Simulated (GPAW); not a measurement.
# Screening of a field by Ta2CS2 MXene monolayer

Wanted: the out-of-plane polarisability of Ta2CS2 MXene monolayer.

Calculated with GPAW 26.7.0; GPAW, PAW setups; layer in a repeated cell with vacuum, relaxation of atoms and in-plane cell, in the first sound run; inputs show where later runs differ.

Most raw output is cut from this account.

**1. The starting structure**

The cell holds 5 atoms: 2 S, 2 Ta and 1 C. Cell: a = 3.226 Å, b = 3.226 Å, c = 24.116 Å, α = 90.0°, β = 90.0°, γ = 120.0°. Vacuum lies along c.

**2. Relaxation**

The atoms are relaxed first, since the surface dipole, and with it the work function, follows the positions of the outer layers.

The input, run.py:

```python
import json
import numpy as np
from ase import Atoms
from ase.filters import FrechetCellFilter
from ase.optimize import BFGS
from gpaw import GPAW, PW

slab = Atoms(
    ['S', 'Ta', 'C', 'Ta', 'S'],
    positions=[
        [-0.00000, 1.86258, 9.00000],
        [1.61304, 0.93129, 10.78527],
        [0.00000, 0.00000, 12.05820],
        [-0.00000, 1.86258, 13.33112],
        [1.61304, 0.93129, 15.11640]],
    cell=[[3.22608, 0.0, 0.0], [-1.61304, 2.79387, 0.0], [0.0, 0.0, 24.1164]],
    pbc=[True, True, True])

slab.calc = GPAW(mode=PW(600), xc='PBE', kpts={'size': (12, 12, 1), 'gamma': True},
                 occupations={'name': 'fermi-dirac', 'width': 0.05}, nbands='160%',
                 convergence={'density': 1e-05}, maxiter=200,
                 symmetry={'tolerance': 1e-3}, txt='slab.txt')
result = {}
# The in-plane cell is free; stress needs a cell that repeats along all three vectors
path = []
opt = BFGS(FrechetCellFilter(slab, mask=[1, 1, 0, 0, 0, 1]), maxstep=0.2)
opt.attach(lambda: path.append((slab.get_potential_energy(), slab.positions.tolist(), slab.get_forces().tolist())))
result['relaxed'] = bool(opt.run(fmax=0.02, steps=45))
result['path'] = path
result['cell'] = slab.cell.tolist()
print('in-plane lattice', slab.cell.cellpar().round(4)[[0, 1, 5]])
energy = slab.get_potential_energy()
fermi = slab.calc.get_fermi_level()
v = slab.calc.get_electrostatic_potential().mean((0, 1)) - fermi
n = slab.calc.get_pseudo_density().mean((0, 1))
L = slab.cell[2, 2]
z = np.arange(len(v)) * L / len(v)
low, high = slab.positions[:, 2].min(), slab.positions[:, 2].max()
below, above = np.interp([low - 6.8, high + 6.8], z, v)
slopes = [np.interp(x, z, np.gradient(v, z)) for x in (low - 6.8, high + 6.8)]
eps = np.array([[slab.calc.get_eigenvalues(k, s) for k in range(len(slab.calc.get_ibz_k_points()))]
                for s in range(slab.calc.get_number_of_spins())]) - fermi
top, bottom = eps[eps < 0].max(), eps[eps > 0].min()
dipole = slab.get_dipole_moment()[2]
print(f'energy {energy:.4f} eV, Fermi level {fermi:.4f} eV, dipole {dipole:.5f} e A')
print(f'potential 6.8 A off the faces, from the Fermi level: lower {below:.4f} eV, upper {above:.4f} eV')
print(f'slope of the potential there: lower {slopes[0]:.5f}, upper {slopes[1]:.5f} eV/A')
print(f'nearest levels on the mesh: {top:.4f} and {bottom:.4f} eV')
print('magnetic moment', round(slab.get_magnetic_moment(), 3))
result.update(energy=energy, fermi=fermi, dipole=dipole, below=below, above=above, slopes=slopes, edges=[top, bottom],
              z=z.tolist(), v=v.tolist(), n=n.tolist(), positions=slab.positions.tolist(),
              forces=slab.get_forces(apply_constraint=False).tolist(), moments=slab.get_magnetic_moments().tolist())
json.dump(result, open('result.json', 'w'))
```

Started as:

```sh
> OMP_NUM_THREADS=1 OPENBLAS_NUM_THREADS=1 python run.py
```

The job ended after 13 min (1 thread of Arm Neoverse V1, shared host; peak memory 0.57 GiB).

Numbers from this step:

- dipole along the normal: -1.00e-4 e·Å
- levels nearest the Fermi level on the mesh: -0.001017, 0.001627 eV from the Fermi level

Table of electrostatic potential energy of an electron (without an applied field's), less the Fermi level, planar mean by z:

| z (Å) | electrostatic potential energy of an electron (without an applied field's), less the Fermi level, planar mean (eV) |
| --- | --- |
| 0.0 | 5.38 |
| 0.5 | 5.38 |
| 1.0 | 5.38 |
| 1.5 | 5.38 |
| 2.0 | 5.38 |
| 2.5 | 5.38 |
| 3.0 | 5.38 |
| 3.5 | 5.38 |
| 4.0 | 5.38 |
| 4.5 | 5.38 |
| 5.0 | 5.38 |
| 5.5 | 5.38 |
| 6.0 | 5.38 |
| 6.5 | 5.38 |
| 7.0 | 5.35 |
| 7.5 | 5.20 |
| 8.0 | 4.48 |
| 8.5 | 0.927 |
| 9.0 | -11.9 |
| 9.5 | -12.9 |
| 10.0 | -5.78 |
| 10.5 | -15.5 |
| 11.0 | -21.0 |
| 11.5 | -10.5 |
| 12.0 | -12.1 |
| 12.5 | -9.39 |
| 13.0 | -19.0 |
| 13.5 | -18.6 |
| 14.0 | -6.85 |
| 14.5 | -9.75 |
| 15.0 | -15.5 |
| 15.5 | -0.922 |
| 16.0 | 4.06 |
| 16.5 | 5.12 |
| 17.0 | 5.33 |
| 17.5 | 5.37 |
| 18.0 | 5.38 |
| 18.5 | 5.38 |
| 19.0 | 5.38 |
| 19.5 | 5.38 |
| 20.0 | 5.38 |
| 20.5 | 5.38 |
| 21.0 | 5.38 |
| 21.5 | 5.38 |
| 22.0 | 5.38 |
| 22.5 | 5.38 |
| 23.0 | 5.38 |
| 23.5 | 5.38 |
| 24.0 | 5.38 |

The pseudo valence density, planar mean by z:

| z (Å) | pseudo valence density, planar mean (e/Å³) |
| --- | --- |
| 6 | 9.1e-5 |
| 7 | 0.00213 |
| 8 | 0.0535 |
| 9 | 0.389 |
| 10 | 0.436 |
| 11 | 1.18 |
| 12 | 0.557 |
| 13 | 1.03 |
| 14 | 0.453 |
| 15 | 0.376 |
| 16 | 0.0753 |
| 17 | 0.00310 |
| 18 | 1.3e-4 |
| 19 | 6.0e-6 |

The relaxation lowered the energy of the cell by 0.441 eV (energies extrapolated to zero smearing; the optimiser's log prints free energies). The largest force left on a free atom is 0.013 eV/Å.

**3. Plane waves, PBE**

The work function is the vacuum plateau of the electrostatic potential less the Fermi level; a dipole layer lets the two faces have plateaus of their own.

This step: GPAW, PAW setups; slab in vacuum (GPAW 26.7.0).

The cell differs from the one that the last finished run ended in (c 24.116 → 23.625 Å).

run.py: that of step 2 with these lines changed.

```diff
@@ -3,4 +3,2 @@
 from ase import Atoms
-from ase.filters import FrechetCellFilter
-from ase.optimize import BFGS
 from gpaw import GPAW, PW
@@ -10,23 +8,16 @@
     positions=[
-        [-0.00000, 1.86258, 9.00000],
-        [1.61304, 0.93129, 10.78527],
-        [0.00000, 0.00000, 12.05820],
-        [-0.00000, 1.86258, 13.33112],
-        [1.61304, 0.93129, 15.11640]],
-    cell=[[3.22608, 0.0, 0.0], [-1.61304, 2.79387, 0.0], [0.0, 0.0, 24.1164]],
-    pbc=[True, True, True])
+        [-0.00000, 1.89863, 9.00000],
+        [1.64426, 0.94931, 10.62508],
+        [0.00000, 0.00000, 11.81252],
+        [-0.00000, 1.89863, 12.99995],
+        [1.64426, 0.94931, 14.62504]],
+    cell=[[3.28852, -0.0, 0.0], [-1.64426, 2.84794, 0.0], [0.0, 0.0, 23.625]],
+    pbc=[True, True, False])
 
-slab.calc = GPAW(mode=PW(600), xc='PBE', kpts={'size': (12, 12, 1), 'gamma': True},
+slab.calc = GPAW(mode=PW(500), xc='PBE', kpts={'size': (12, 12, 1), 'gamma': True},
                  occupations={'name': 'fermi-dirac', 'width': 0.05}, nbands='160%',
                  convergence={'density': 1e-05}, maxiter=200,
+                 poissonsolver={'dipolelayer': 'xy'},
                  symmetry={'tolerance': 1e-3}, txt='slab.txt')
 result = {}
-# The in-plane cell is free; stress needs a cell that repeats along all three vectors
-path = []
-opt = BFGS(FrechetCellFilter(slab, mask=[1, 1, 0, 0, 0, 1]), maxstep=0.2)
-opt.attach(lambda: path.append((slab.get_potential_energy(), slab.positions.tolist(), slab.get_forces().tolist())))
-result['relaxed'] = bool(opt.run(fmax=0.02, steps=45))
-result['path'] = path
-result['cell'] = slab.cell.tolist()
-print('in-plane lattice', slab.cell.cellpar().round(4)[[0, 1, 5]])
 energy = slab.get_potential_energy()
```

Run time: 1.8 min. Hardware: 1 thread; peak memory 0.28 GiB.

Numbers from this step:

| Quantity | Value |
| --- | --- |
| dipole along the normal | 5.33e-4 e·Å |
| levels nearest the Fermi level on the mesh | -0.001004, 0.001588 eV from the Fermi level |
| upper work function | 5.379 eV |
| lower work function | 5.390 eV |

The electrostatic potential energy of an electron (without an applied field's), less the Fermi level, planar mean by z:

| z (Å) | electrostatic potential energy of an electron (without an applied field's), less the Fermi level, planar mean (eV) |
| --- | --- |
| 0.0 | 5.38 |
| 0.5 | 5.39 |
| 1.0 | 5.39 |
| 1.5 | 5.39 |
| 2.0 | 5.39 |
| 2.5 | 5.39 |
| 3.0 | 5.39 |
| 3.5 | 5.39 |
| 4.0 | 5.39 |
| 4.5 | 5.39 |
| 5.0 | 5.39 |
| 5.5 | 5.39 |
| 6.0 | 5.39 |
| 6.5 | 5.37 |
| 7.0 | 5.31 |
| 7.5 | 4.99 |
| 8.0 | 3.38 |
| 8.5 | -3.79 |
| 9.0 | -17.3 |
| 9.5 | -7.16 |
| 10.0 | -9.03 |
| 10.5 | -21.0 |
| 11.0 | -15.9 |
| 11.5 | -9.55 |
| 12.0 | -10.8 |
| 12.5 | -12.9 |
| 13.0 | -21.9 |
| 13.5 | -12.0 |
| 14.0 | -5.83 |
| 14.5 | -16.1 |
| 15.0 | -7.49 |
| 15.5 | 2.42 |
| 16.0 | 4.78 |
| 16.5 | 5.26 |
| 17.0 | 5.35 |
| 17.5 | 5.37 |
| 18.0 | 5.38 |
| 18.5 | 5.38 |
| 19.0 | 5.38 |
| 19.5 | 5.38 |
| 20.0 | 5.38 |
| 20.5 | 5.38 |
| 21.0 | 5.38 |
| 21.5 | 5.38 |
| 22.0 | 5.38 |
| 22.5 | 5.38 |
| 23.0 | 5.38 |
| 23.5 | 5.38 |

The pseudo valence density, planar mean by z:

| z (Å) | pseudo valence density, planar mean (e/Å³) |
| --- | --- |
| 5 | 9.2e-6 |
| 6 | 2.0e-4 |
| 7 | 0.00456 |
| 8 | 0.112 |
| 9 | 0.388 |
| 10 | 0.504 |
| 11 | 0.854 |
| 12 | 0.558 |
| 13 | 1.23 |
| 14 | 0.446 |
| 15 | 0.375 |
| 16 | 0.0357 |
| 17 | 0.00138 |
| 18 | 6.2e-5 |

The potential is flat to 7.7e-6 eV/Å where it is read, so the vacuum is wide enough.

**4. In a field**

A uniform field along the normal polarises the slab; the atoms stay fixed, so this is the electronic response alone.

run.py: that of step 3 with these lines changed.

```diff
@@ -4,2 +4,3 @@
 from gpaw import GPAW, PW
+from gpaw.external import ConstantElectricField
 
@@ -20,2 +21,3 @@
                  poissonsolver={'dipolelayer': 'xy'},
+                 external=ConstantElectricField(-0.2, [0, 0, 1]),
                  symmetry={'tolerance': 1e-3}, txt='slab.txt')
```

Elapsed: 7.5 min, on 1 thread; peak memory 0.61 GiB.

Numbers from this step:

```
dipole along the normal                                         : -0.07727 e·Å
levels nearest the Fermi level on the mesh                      : -9.95e-4, 0.001593 eV from the Fermi level
potential below the slab, the applied field's own ramp left out : 4.640 eV from the Fermi level
potential above the slab, the applied field's own ramp left out : 6.133 eV from the Fermi level
```

The electrostatic potential energy of an electron (without an applied field's), less the Fermi level, planar mean oscillates, so the rows of the table below give means over windows of 1.7 Å about each position, cut where the curve ends. Its maxima inside the range that stand out by 2 % of the span (Å: eV): 9.7: -6.07, 11.4: -9.30, 12.2: -9.15, 13.9: -5.27. Its minima: 9.0: -17.9, 10.6: -22.1, 11.8: -12.3, 13.0: -21.6, 14.6: -16.8.

Table of electrostatic potential energy of an electron (without an applied field's), less the Fermi level, planar mean by z; means over each step:

| z (Å) | electrostatic potential energy of an electron (without an applied field's), less the Fermi level, planar mean (eV) |
| --- | --- |
| 0.85 | 4.72 |
| 2.55 | 4.64 |
| 4.25 | 4.64 |
| 5.95 | 4.63 |
| 7.65 | 2.90 |
| 9.35 | -10.9 |
| 11.05 | -15.2 |
| 12.75 | -14.9 |
| 14.45 | -8.87 |
| 16.15 | 5.07 |
| 17.85 | 6.13 |
| 19.55 | 6.13 |
| 21.25 | 6.13 |
| 22.95 | 6.08 |

The dipole is now -0.0773 e Å, against 5.3e-4 in the run without a field.

**5. In a field**

run.py: that of step 4 with these lines changed.

```diff
@@ -21,3 +21,3 @@
                  poissonsolver={'dipolelayer': 'xy'},
-                 external=ConstantElectricField(-0.2, [0, 0, 1]),
+                 external=ConstantElectricField(-0.1, [0, 0, 1]),
                  symmetry={'tolerance': 1e-3}, txt='slab.txt')
```

The job ended after 7.5 min (1 thread; peak memory 0.61 GiB).

This step gave:

* dipole along the normal: -0.03863 e·Å
* levels nearest the Fermi level on the mesh: -0.001003, 0.001594 eV from the Fermi level
* potential below the slab, the applied field's own ramp left out: 5.012 eV from the Fermi level
* potential above the slab, the applied field's own ramp left out: 5.758 eV from the Fermi level

Electrostatic potential energy of an electron (without an applied field's), less the Fermi level, planar mean against z:

z (Å), electrostatic potential energy of an electron (without an applied field's), less the Fermi level, planar mean (eV) and a bar from the least value:
```
      0.0        5.4 ##############################
      0.5        5.0 #############################
      1.0        5.0 #############################
      1.5        5.0 #############################
      2.0        5.0 #############################
      2.5        5.0 #############################
      3.0        5.0 #############################
      3.5        5.0 #############################
      4.0        5.0 #############################
      4.5        5.0 #############################
      5.0        5.0 #############################
      5.5        5.0 #############################
      6.0        5.0 #############################
      6.5        5.0 #############################
      7.0        4.9 #############################
      7.5        4.6 #############################
      8.0        3.0 ###########################
      8.5       -4.1 ###################
      9.0      -17.6 #####
      9.5       -7.4 ################
     10.0       -9.2 ##############
     10.5      -21.2 #
     11.0      -16.0 ######
     11.5       -9.6 #############
     12.0      -10.7 ############
     12.5      -12.8 ##########
     13.0      -21.7 
     13.5      -11.8 ###########
     14.0       -5.6 ##################
     14.5      -15.8 ######
     15.0       -7.2 ################
     15.5        2.8 ###########################
     16.0        5.1 #############################
     16.5        5.6 ##############################
     17.0        5.7 ##############################
     17.5        5.8 ##############################
     18.0        5.8 ##############################
     18.5        5.8 ##############################
     19.0        5.8 ##############################
     19.5        5.8 ##############################
     20.0        5.8 ##############################
     20.5        5.8 ##############################
     21.0        5.8 ##############################
     21.5        5.8 ##############################
     22.0        5.8 ##############################
     22.5        5.8 ##############################
     23.0        5.8 ##############################
     23.5        5.5 ##############################
```

The dipole is now -0.0386 e Å, against 5.3e-4 in the run without a field.

**6. Field on**

run.py: that of step 5 with these lines changed.

```diff
@@ -21,3 +21,3 @@
                  poissonsolver={'dipolelayer': 'xy'},
-                 external=ConstantElectricField(-0.1, [0, 0, 1]),
+                 external=ConstantElectricField(-0.05, [0, 0, 1]),
                  symmetry={'tolerance': 1e-3}, txt='slab.txt')
```

It took 7.5 min on 1 thread; peak memory 0.61 GiB.

The electrostatic potential energy of an electron (without an applied field's), less the Fermi level, planar mean by z:

| z (Å) | electrostatic potential energy of an electron (without an applied field's), less the Fermi level, planar mean (eV) |
| --- | --- |
| 0.0 | 5.38 |
| 0.5 | 5.20 |
| 1.0 | 5.20 |
| 1.5 | 5.20 |
| 2.0 | 5.20 |
| 2.5 | 5.20 |
| 3.0 | 5.20 |
| 3.5 | 5.20 |
| 4.0 | 5.20 |
| 4.5 | 5.20 |
| 5.0 | 5.20 |
| 5.5 | 5.20 |
| 6.0 | 5.19 |
| 6.5 | 5.18 |
| 7.0 | 5.12 |
| 7.5 | 4.80 |
| 8.0 | 3.20 |
| 8.5 | -3.95 |
| 9.0 | -17.4 |
| 9.5 | -7.27 |
| 10.0 | -9.12 |
| 10.5 | -21.1 |
| 11.0 | -15.9 |
| 11.5 | -9.56 |
| 12.0 | -10.7 |
| 12.5 | -12.9 |
| 13.0 | -21.8 |
| 13.5 | -11.9 |
| 14.0 | -5.73 |
| 14.5 | -16.0 |
| 15.0 | -7.34 |
| 15.5 | 2.59 |
| 16.0 | 4.96 |
| 16.5 | 5.45 |
| 17.0 | 5.55 |
| 17.5 | 5.57 |
| 18.0 | 5.57 |
| 18.5 | 5.57 |
| 19.0 | 5.57 |
| 19.5 | 5.57 |
| 20.0 | 5.57 |
| 20.5 | 5.57 |
| 21.0 | 5.57 |
| 21.5 | 5.57 |
| 22.0 | 5.57 |
| 22.5 | 5.57 |
| 23.0 | 5.57 |
| 23.5 | 5.45 |

**7. Field on**

run.py: that of step 6 with these lines changed.

```diff
@@ -21,3 +21,3 @@
                  poissonsolver={'dipolelayer': 'xy'},
-                 external=ConstantElectricField(-0.05, [0, 0, 1]),
+                 external=ConstantElectricField(0.05, [0, 0, 1]),
                  symmetry={'tolerance': 1e-3}, txt='slab.txt')
```

Elapsed: 7.5 min, on 1 thread; peak memory 0.61 GiB.

**8. In a field**

run.py: that of step 7 with these lines changed.

```diff
@@ -21,3 +21,3 @@
                  poissonsolver={'dipolelayer': 'xy'},
-                 external=ConstantElectricField(0.05, [0, 0, 1]),
+                 external=ConstantElectricField(0.1, [0, 0, 1]),
                  symmetry={'tolerance': 1e-3}, txt='slab.txt')
```

The job ended after 7.5 min (1 thread; peak memory 0.61 GiB).

The dipole is now 0.0386 e Å, against 5.3e-4 in the run without a field.

**9. In a field**

run.py: that of step 8 with these lines changed.

```diff
@@ -21,3 +21,3 @@
                  poissonsolver={'dipolelayer': 'xy'},
-                 external=ConstantElectricField(0.1, [0, 0, 1]),
+                 external=ConstantElectricField(0.2, [0, 0, 1]),
                  symmetry={'tolerance': 1e-3}, txt='slab.txt')
```

Run time: 7.5 min. Hardware: 1 thread; peak memory 0.61 GiB.

(Continued in part 2 of 2.)

[Logs are printed without paths, hosts, clocks, repeated set-up lines and the standing remarks that a program may print on its own settings, such as how far it seeks lower states.]

[Hosts, paths, dates, database ids (printed as entryN), source tags and the programs' standing remarks are cut or masked in the printed files.]
